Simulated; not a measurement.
# 1T-ZnBr2 monolayer in a perpendicular field, part 2 of 4

What dipole does a perpendicular field induce in the 1T-ZnBr2 monolayer, and does the gap follow? A positive field points along +c.

Plane-wave DFT, RPBE-D3(BJ), built-in PAW (set soft_1); PAW set soft_1 (the session's first sound run).

So far, gap on the k-mesh (eV): step 2 (relaxation) 3.60.

**3. Atoms held, field 0**

A sawtooth potential applies the field, turning back in the middle of the vacuum. With the dipole correction the typed value is the field outside the slab. The induced dipole is small, so the SCF threshold is tight.

The cell differs from the one that the last finished run ended in (c 36.627 → 20.973 Å).

Contents of input.yaml:

```yaml
crystal:
  lattice:
    - [3.5862030618, 0.0, 0.0]
    - [-1.7931015309, 3.1057429546, 0.0]
    - [0.0, 0.0, 20.9730800125]
  atoms:
    - { symbol: Br, position: [0.6666666667, 0.3333333333, 0.4291215212] }
    - { symbol: Zn, position: [0.0, 0.0, 0.5] }
    - { symbol: Br, position: [0.3333333333, 0.6666666667, 0.5708784788] }
kpoints:
  mp_grid: { grid: [18, 18, 1] }
  band_path:
    path: [[0, 0, 0], [0.5, 0, 0], [0.33333333, 0.33333333, 0], [0, 0, 0]]
    npoints: 16
hamiltonian:
  xc: rpbe
  dispersion: d3bj
  pseudopotentials: { kind: paw, paw: { folder: soft_1 } }
scf:
  occupations: { method: fermi_dirac, width: 0.02585 }
  convergence: { dr2_threshold: 1.0e-10 }
efield:
  axis: 3
  dipole_correction: true
  ramp_position: 0.97
  ramp_width: 0.06
  amplitude: 0
output:
  dos: { projected: true, e_range: [-6, 5] }
  bader: true
  write_potential: true
  write_density: true
  volumetric_format: npy
  elf: true
```

Launch:

```bash
> dft run input.yaml --threads 4 --pin off --max-ram 6144MiB --backend cpu --events-out ev --progress --plain --runs-dir out
```

Numbers of over 12 decimals in the logs are rounded to 6 here.

Log:

```text
[...]
Crystal: 3 atoms, lattice volume = 233.594 Å³
Basis set: ecut = 420 eV, 4529 PW (Γ)
Bands: 17, of which v1, the nominal top of the filled ones, is band 13 counted from 1 (12 counted from 0)
Symmetry: 6 space group operations
k-points: 37 of 324 (time reversal used)
[...]
SCF iter   1: F=—  HF=-8909.098848 eV  |F-HF|=—  |Δ(HF+E_count)|=         —  Δρ=1.57e-2  dr2=1.14e0  ethr=3.10e-3  p=0.000 e·Å  D=3.10e-14 V/Å  ΔV_dip=-0.00 eV  dr2_dipole=5.90e-9  V_vac-E_F(+/−)=4.69/4.69 eV  ⟨swp⟩=10.1  Hψ=4790  notcnv=0
efield: sawtooth ramp at fractional position 0.9700 (set: `efield.ramp_position`, or a place that a band, a saddle search or an elastic batch's reference lends), width 0.0600; the density the first Hamiltonian is built on has a dipole p = 0.000 e·Å; the dipole correction subtracts the counter field D = 3.10e-14 V/Å, which shifts the + side's vacuum level by -0.00 eV against the − side's; the planar-averaged density in the ramp window peaks in size at 3.4e-6 e/Å³
[...]
SCF iter   2: F=—  HF=-8908.875769 eV  |F-HF|=—  |Δ(HF+E_count)|=   2.23e-1  Δρ=1.37e-2  dr2=4.11e-1  ethr=3.10e-3  p=-0.000 e·Å  D=-4.78e-5 V/Å  ΔV_dip=0.00 eV  dr2_dipole=4.08e-8  V_vac-E_F(+/−)=5.27/5.27 eV  ⟨swp⟩=3.1  Hψ=1624  notcnv=0
[...]
SCF iter  11: F=-8908.780365 eV  HF=-8908.780365 eV  |F-HF|=4.00e-11  |Δ(HF+E_count)|=   2.04e-9  Δρ=1.73e-7  dr2=6.88e-11  ethr=1.00e-12  p=0.000 e·Å  D=1.83e-7 V/Å  ΔV_dip=-0.00 eV  dr2_dipole=5.43e-15  V_vac-E_F(+/−)=4.74/4.74 eV  ⟨swp⟩=3.9  Hψ=2012  notcnv=0
SCF 1 converged in 11 iterations: F = -8908.780365 eV  dr2 = 6.88e-11
[...]
NSCF: frozen V_eff on 49 k-points
efield: sawtooth ramp at fractional position 0.9700 (kept from the solve that this one continues, or follows in the run), width 0.0600; the density the first Hamiltonian is built on has a dipole p = 0.000 e·Å; the dipole correction subtracts the counter field D = 1.83e-7 V/Å, which shifts the + side's vacuum level by -0.00 eV against the − side's; the planar-averaged density in the ramp window peaks in size at 3.4e-6 e/Å³
WARN: The output density's exchange-correlation potential varies sharply where the density is thin. Do not read a vacuum level from v_tot or v_xc, or from such a field of the output density. On a cell that repeats whose density bears no net charge and no dipole along the vacuum's axis use v_es (v_loc + v_h of the components); under efield.dipole_correction with no amplitude use v_es + v_field, which holds any externa [...]
SCF converged after 11 iterations
Free energy (F): -8908.780365 eV
[...]
Internal energy: -8908.780365 eV  (E = F + TS)
E sigma→0 (E₀):  -8908.780365 eV
Fermi energy:    -1.335853 eV
Dipole field:    D = 0.000000 V/Å  (p = 0.000000 e·Å, saw-weighted, corrected)
Work function:   Φ+ = 4.7400 eV   Φ− = 4.7400 eV
Levels:          The Fermi level and band energies are counted from a zero that moves with the ramp; work functions are not
[...]
--- Band table (eV; the first three rows and the last of 37) ---
  k-point 0: bands = [... 9 lower, -3.5131, -3.5131, -3.1539, -3.1539, 0.8844, 2.6002, 3.0620, 3.1418]
  k-point 1: bands = [... 9 lower, -3.7093, -3.5767, -3.2858, -3.1510, 1.0239, 2.7534, 3.1343, 3.1730]
  k-point 2: bands = [... 9 lower, -4.1744, -3.7383, -3.6439, -3.1601, 1.3509, 3.0090, 3.2217, 3.4391]
  k-point 36: bands = [... 9 lower, -6.2801, -6.0281, -4.0660, -4.0660, 1.3000, 4.3801, 4.3801, 6.4044]
--- Bader charges: 3 sites ---
  site symbol  charge [e]  shift [e]
     0     Br     -0.5082     0.0007
     1     Zn      1.0163     0.0013
     2     Br     -0.5082     0.0007
  estimated error of the sums over rays = 4.5e-4 e
```

Wall time 33 s (4 threads of AMD EPYC 7571, shared host); peak memory 0.61 GiB.

Numbers from this step:

```
gap on the k-mesh                  : 3.595 eV
dipole along the normal            : 1.17e-7 e·Å
gap along the path                 : 3.595 eV
smallest direct gap along the path : 3.917 eV
ionisation energy, upper face      : 6.555 eV
electron affinity, upper face      : 2.960 eV
gap, the smaller of path and mesh  : 3.595 eV
```

Running mean over a fixed 2.8 Å (it still follows the layers) of the planar mean; the ramp of the sawtooth is left out. Table of electron's electrostatic potential energy less the Fermi level by z:

| z (Å) | electron's electrostatic potential energy less the Fermi level (eV) |
| --- | --- |
| 3.0 | 4.74 |
| 3.5 | 4.74 |
| 4.0 | 4.74 |
| 4.5 | 4.74 |
| 5.0 | 4.74 |
| 5.5 | 4.73 |
| 6.0 | 4.71 |
| 6.5 | 4.57 |
| 7.0 | 3.93 |
| 7.5 | 1.91 |
| 8.0 | -0.635 |
| 8.5 | -2.52 |
| 9.0 | -4.73 |
| 9.5 | -7.00 |
| 10.0 | -7.63 |
| 10.5 | -7.49 |
| 11.0 | -7.64 |
| 11.5 | -6.92 |
| 12.0 | -4.60 |
| 12.5 | -2.42 |
| 13.0 | -0.507 |
| 13.5 | 2.05 |
| 14.0 | 3.99 |
| 14.5 | 4.59 |
| 15.0 | 4.71 |
| 15.5 | 4.73 |
| 16.0 | 4.74 |
| 16.5 | 4.74 |
| 17.0 | 4.74 |
| 17.5 | 4.74 |
| 18.0 | 4.74 |

The density of states has structure finer than the step of the table below, so its rows give means over 0.25 eV, whole bins alone (the curve runs from -6 to 3.76 eV). Peaks (eV: height): -5.890: 5.09, -5.200: 3.04, -3.990: 7.36, -3.160: 3.80, -2.830: 4.52, -2.550: 9.99, 2.630: 6.99.

The density of states by energy, zero at the Fermi level of the run, which the smearing sets inside the gap; means over each step:

energy (eV), density of states (states/eV a cell) and a bar:
```
    -5.75       1.09 ######
    -5.50       1.26 #######
    -5.25       1.82 ##########
    -5.00       1.04 ######
    -4.75       1.28 #######
    -4.50       1.58 #########
    -4.25       2.14 ############
    -4.00       3.82 #####################
    -3.75       2.37 #############
    -3.50       2.16 ############
    -3.25       2.19 ############
    -3.00       2.56 ##############
    -2.75       4.25 #######################
    -2.50       5.43 ##############################
    -2.25       3.70 ####################
    -2.00       2.18 ############
    -1.75       0.35 ##
    -1.50       0.00 
    -1.25       0.00 
    -1.00       0.00 
    -0.75       0.00 
    -0.50       0.00 
    -0.25       0.00 
     0.00       0.00 
     0.25       0.00 
     0.50       0.00 
     0.75       0.00 
     1.00       0.00 
     1.25       0.00 
     1.50       0.00 
     1.75       0.21 #
     2.00       0.80 ####
     2.25       1.07 ######
     2.50       2.04 ###########
     2.75       2.07 ###########
     3.00       1.77 ##########
     3.25       0.33 ##
     3.50       0.00
```

Projected DOS per atom over height of the atomic layer and energy from the Fermi level. Layers: Br Zn Br from below.

Values in states/eV, 22 rows by 3 columns, each cell a mean:
```
0.00 0.00 0.00
0.19 0.55 0.19
0.32 1.06 0.32
0.17 0.61 0.17
0.05 0.22 0.05
0.00 0.00 0.00
0.00 0.00 0.00
0.00 0.00 0.00
0.00 0.00 0.00
0.00 0.00 0.00
0.00 0.00 0.00
0.00 0.00 0.00
0.37 0.03 0.37
1.70 0.16 1.70
2.32 0.25 2.32
1.22 0.06 1.22
1.05 0.05 1.05
1.56 0.08 1.56
0.79 0.07 0.79
0.51 0.08 0.51
0.72 0.09 0.72
0.78 0.40 0.78
```
Columns: height of the atomic layer (Å) from 9 to 12.0; rows upwards: energy from the Fermi level (eV) from -5.96 to 3.76.

Electronic bands along the path, in eV, zero at the Fermi level of the run, which the smearing sets inside the gap:

```
  point  band 10  band 11  band 12  band 13  band 14  band 15  band 16  band 17
      Γ    -2.18    -2.18    -1.82    -1.82     2.22     3.94     4.40     4.48
halfway    -3.51    -2.98    -2.79    -1.95     2.92     4.37     5.06     5.59
      M    -3.99    -3.60    -2.54    -2.14     1.78     4.53     5.74     5.82
halfway    -4.33    -4.07    -2.69    -2.53     2.36     5.36     5.99     6.49
      K    -4.94    -4.69    -2.73    -2.73     2.64     5.72     5.72     7.74
halfway    -4.13    -3.11    -2.64    -2.38     3.12     4.95     4.99     6.12
      Γ    -2.18    -2.18    -1.82    -1.82     2.22     3.94     4.40     4.48
```

Electrostatic potential energy in the ca plane at fractional y = 0.000, with atoms of Zn within 0.2 Å of it. With pseudopotentials it is smooth inside the atoms' cores, unlike the true potential.

Ten even steps from '0' (-32 eV) to '9' (3 eV), each cell a mean:
```
99999999999999999999983000078999999999999999
99999999999999999999987311588999999999999999
99999999999999999999888877888899999999999999
99999999999999999998778888887789999999999999
99999999999999999988778999887789999999999999
99999999999999999998888888888889999999999999
99999999999999999999988645788999999999999999
99999999999999999999985000278999999999999999
99999999999999999999982000068999999999999999
```
Columns run along c (16.0 Å, from fractional 0.08 to 0.85 of the cell; values clipped at the 3rd and 97th percentile), rows up along a (3.6 Å). Atoms in or near the plane, at fractional coordinates: Zn at (0.50, 0.00).

ELF in the ca plane at fractional y = 0.000, with atoms of Zn within 0.2 Å of it. It is the smooth field of the valence electrons, not physical close to the nuclei.

Ten even steps from '0' (0.00) to '9' (0.82), each cell a mean:
```
00000000000000000000111000111000000000000000
00000000000000000112331111123321000000000000
00000000000000001467874211367775210000000000
00000000000000013689997312589997520000000000
00000000000000014799997312699998521000000000
00000000000000013578986211479986410000000000
00000000000000001245552111235543100000000000
00000000000000000001111100111100000000000000
00000000000000000000011000011000000000000000
```
Columns run along c (16.0 Å, from fractional 0.08 to 0.85 of the cell), rows up along a (3.6 Å). Atoms in or near the plane, at fractional coordinates: Zn at (0.50, 0.00).

Valence density in the ca plane at fractional y = 0.000, with atoms of Zn within 0.2 Å of it. It is the smooth field of the valence electrons, not physical close to the nuclei.

Ten steps, logarithmic in the rise over the least value, from '0' (0 e/Å³) to '9' (31 e/Å³), each cell a mean:
```
00000000000000000000002587310000000000000000
00000000000000000000001233110000000000000000
00000000000000000001111111111100000000000000
00000000000000000001111000111110000000000000
00000000000000000011211000112110000000000000
00000000000000000001111100111110000000000000
00000000000000000000111111111000000000000000
00000000000000000000001355210000000000000000
00000000000000000000002698410000000000000000
```
Columns run along c (16.0 Å, from fractional 0.08 to 0.85 of the cell), rows up along a (3.6 Å). Atoms in or near the plane, at fractional coordinates: Zn at (0.50, 0.00).

The gap is 3.59 eV, with the valence edge 6.56 eV and the conduction edge 2.96 eV under the upper vacuum level.

**4. Atoms held, field 0.03 V/Å**

Edit input.yaml of step 3 so:

```diff
@@ -26,6 +26,4 @@
   ramp_width: 0.06
-  amplitude: 0
+  amplitude: 0.03
 output:
-  dos: { projected: true, e_range: [-6, 5] }
-  bader: true
   write_potential: true
@@ -33,2 +31 @@
   volumetric_format: npy
-  elf: true
```

Log:

```text
[...]
Crystal: 3 atoms, lattice volume = 233.594 Å³
Basis set: ecut = 420 eV, 4529 PW (Γ)
Bands: 17, of which v1, the nominal top of the filled ones, is band 13 counted from 1 (12 counted from 0)
Symmetry: 6 space group operations
k-points: 37 of 324 (time reversal used)
[...]
--- Band table (eV; the first three rows and the last of 37) ---
  k-point 0: bands = [... 9 lower, -3.5133, -3.5133, -3.1538, -3.1538, 0.8841, 2.5984, 3.0182, 3.1828]
  k-point 1: bands = [... 9 lower, -3.7094, -3.5768, -3.2858, -3.1509, 1.0236, 2.7494, 3.0848, 3.2223]
  k-point 2: bands = [... 9 lower, -4.1745, -3.7384, -3.6438, -3.1601, 1.3505, 2.9929, 3.2268, 3.4463]
  k-point 36: bands = [... 9 lower, -6.2789, -6.0281, -4.0687, -4.0633, 1.3000, 4.3771, 4.3829, 6.4029]
[key lines of the parts left out:]
SCF converged after 11 iterations
Free energy (F): -8908.780494 eV
Fermi energy:    -1.335852 eV
Dipole field:    D = 0.006667 V/Å  (p = 0.008606 e·Å, saw-weighted, corrected)
```

Run time: 19 s. Hardware: 4 threads; peak memory 0.56 GiB.

The dipole is 0.00861 e·Å, and the gap 3.595 eV.

**5. Atoms held, field -0.03 V/Å**

Edit input.yaml of step 4 so:

```diff
@@ -26,3 +26,3 @@
   ramp_width: 0.06
-  amplitude: 0.03
+  amplitude: -0.03
 output:
```

Log:

```text
[...]
Crystal: 3 atoms, lattice volume = 233.594 Å³
Basis set: ecut = 420 eV, 4529 PW (Γ)
Bands: 17, of which v1, the nominal top of the filled ones, is band 13 counted from 1 (12 counted from 0)
Symmetry: 6 space group operations
k-points: 37 of 324 (time reversal used)
[...]
--- Band table (eV; the first three rows and the last of 37) ---
  k-point 0: bands = [... 9 lower, -3.5133, -3.5133, -3.1538, -3.1538, 0.8841, 2.5984, 3.0182, 3.1828]
  k-point 1: bands = [... 9 lower, -3.7094, -3.5768, -3.2858, -3.1509, 1.0236, 2.7494, 3.0848, 3.2223]
  k-point 2: bands = [... 9 lower, -4.1745, -3.7384, -3.6438, -3.1601, 1.3505, 2.9929, 3.2268, 3.4463]
  k-point 36: bands = [... 9 lower, -6.2789, -6.0281, -4.0687, -4.0633, 1.3000, 4.3771, 4.3829, 6.4029]
[key lines of the parts left out:]
SCF converged after 11 iterations
Free energy (F): -8908.780494 eV
Fermi energy:    -1.335854 eV
Dipole field:    D = -0.006667 V/Å  (p = -0.008606 e·Å, saw-weighted, corrected)
```

The job ended after 20 s (4 threads; peak memory 0.56 GiB; 77 s of CPU time).

The dipole is -0.00861 e·Å, and the gap 3.595 eV.

**6. Single point, field 0.15 V/Å**

Edit input.yaml of step 5 so:

```diff
@@ -24,5 +24,5 @@
   dipole_correction: true
-  ramp_position: 0.97
-  ramp_width: 0.06
-  amplitude: -0.03
+  ramp_position: 0.9476
+  ramp_width: 0.1049
+  amplitude: 0.15
 output:
```

Log:

```text
[...]
Crystal: 3 atoms, lattice volume = 233.594 Å³
Basis set: ecut = 420 eV, 4529 PW (Γ)
Bands: 17, of which v1, the nominal top of the filled ones, is band 13 counted from 1 (12 counted from 0)
Symmetry: 6 space group operations
k-points: 37 of 324 (time reversal used)
[...]
--- Band table (eV; the first three rows and the last of 37) ---
  k-point 0: bands = [... 9 lower, -3.5166, -3.5166, -3.1524, -3.1524, 0.8770, 2.5216, 2.7566, 3.3789]
  k-point 1: bands = [... 9 lower, -3.7123, -3.5798, -3.2847, -3.1499, 1.0159, 2.6059, 2.8951, 3.4232]
  k-point 2: bands = [... 9 lower, -4.1764, -3.7408, -3.6433, -3.1596, 1.3419, 2.7456, 3.2498, 3.5648]
  k-point 36: bands = [... 9 lower, -6.2749, -6.0286, -4.0801, -4.0531, 1.2988, 4.3628, 4.3915, 6.3661]
[key lines of the parts left out:]
SCF converged after 12 iterations
Free energy (F): -8908.783593 eV
Fermi energy:    -1.336051 eV
Dipole field:    D = 0.033339 V/Å  (p = 0.043038 e·Å, saw-weighted, corrected)
```

It took 20 s on 4 threads; peak memory 0.56 GiB; 76 s of CPU time.

The dipole is 0.0430 e·Å, and the gap 3.593 eV.

**7. Atoms held, field 0.25 V/Å**

Edit input.yaml of step 6 so:

```diff
@@ -26,3 +26,3 @@
   ramp_width: 0.1049
-  amplitude: 0.15
+  amplitude: 0.25
 output:
```

Log:

```text
[...]
Crystal: 3 atoms, lattice volume = 233.594 Å³
Basis set: ecut = 420 eV, 4529 PW (Γ)
Bands: 17, of which v1, the nominal top of the filled ones, is band 13 counted from 1 (12 counted from 0)
Symmetry: 6 space group operations
k-points: 37 of 324 (time reversal used)
[...]
--- Band table (eV; the first three rows and the last of 37) ---
  k-point 0: bands = [... 9 lower, -3.5226, -3.5226, -3.1497, -3.1497, 0.8630, 2.2609, 2.6706, 3.2183]
  k-point 1: bands = [... 9 lower, -3.7175, -3.5851, -3.2827, -3.1478, 1.0007, 2.3124, 2.8429, 3.2641]
  k-point 2: bands = [... 9 lower, -4.1799, -3.7451, -3.6421, -3.1585, 1.3243, 2.4433, 3.1944, 3.4273]
  k-point 36: bands = [... 9 lower, -6.2728, -6.0295, -4.0901, -4.0450, 1.2967, 4.3481, 4.3959, 6.3019]
[key lines of the parts left out:]
SCF converged after 13 iterations
Free energy (F): -8908.789332 eV
Fermi energy:    -1.336275 eV
Dipole field:    D = 0.055572 V/Å  (p = 0.071739 e·Å, saw-weighted, corrected)
```

Wall time 20 s (4 threads); peak memory 0.56 GiB; 76 s of CPU time.

The dipole is 0.0717 e·Å, and the gap 3.588 eV.

**8. Single point, field -0.25 V/Å**

Edit input.yaml of step 7 so:

```diff
@@ -26,4 +26,6 @@
   ramp_width: 0.1049
-  amplitude: 0.25
+  amplitude: -0.25
 output:
+  dos: { projected: true, e_range: [-6, 5] }
+  bader: true
   write_potential: true
@@ -31 +33,2 @@
   volumetric_format: npy
+  elf: true
```

Log:

```text
[...]
Crystal: 3 atoms, lattice volume = 233.594 Å³
Basis set: ecut = 420 eV, 4529 PW (Γ)
Bands: 17, of which v1, the nominal top of the filled ones, is band 13 counted from 1 (12 counted from 0)
Symmetry: 6 space group operations
k-points: 37 of 324 (time reversal used)
[...]
k-point 2: bands = [... 9 lower, -4.1794, -3.7447, -3.6417, -3.1581, 1.3247, 2.4435, 3.1945, 3.4273]
  k-point 36: bands = [... 9 lower, -6.2724, -6.0291, -4.0897, -4.0446, 1.2972, 4.3485, 4.3963, 6.3023]
--- Bader charges: 3 sites ---
  site symbol  charge [e]  shift [e]
     0     Br     -0.4987     0.0007
     1     Zn      1.0162     0.0013
     2     Br     -0.5175     0.0007
  estimated error of the sums over rays = 4.5e-4 e
[key lines of the parts left out:]
SCF converged after 13 iterations
Free energy (F): -8908.789331 eV
Fermi energy:    -1.335867 eV
Dipole field:    D = -0.055572 V/Å  (p = -0.071739 e·Å, saw-weighted, corrected)
```

The job ended after 34 s (4 threads; peak memory 0.55 GiB).

The dipole is -0.0717 e·Å, and the gap 3.588 eV.

(Part 2 of 4 ends here.)

[Logs are printed without paths, hosts, clocks, repeated set-up lines and the standing remarks that a program may print on its own settings, such as how far it seeks lower states.]

[Hosts, paths, dates, database ids (printed as entryN), source tags and the programs' standing remarks are cut or masked in the printed files.]

[Maps of the electrostatic potential energy from the program leave out the sawtooth potential of an applied field or a dipole correction, so their vacuum need not be flat; planar profiles and work functions include it.]

[The density of states shown here was stored with 400 of the rows of the run's finer table, so its peaks can read low, often by over a quarter, or be missed, and its means over a window can be off by a tenth or more.]
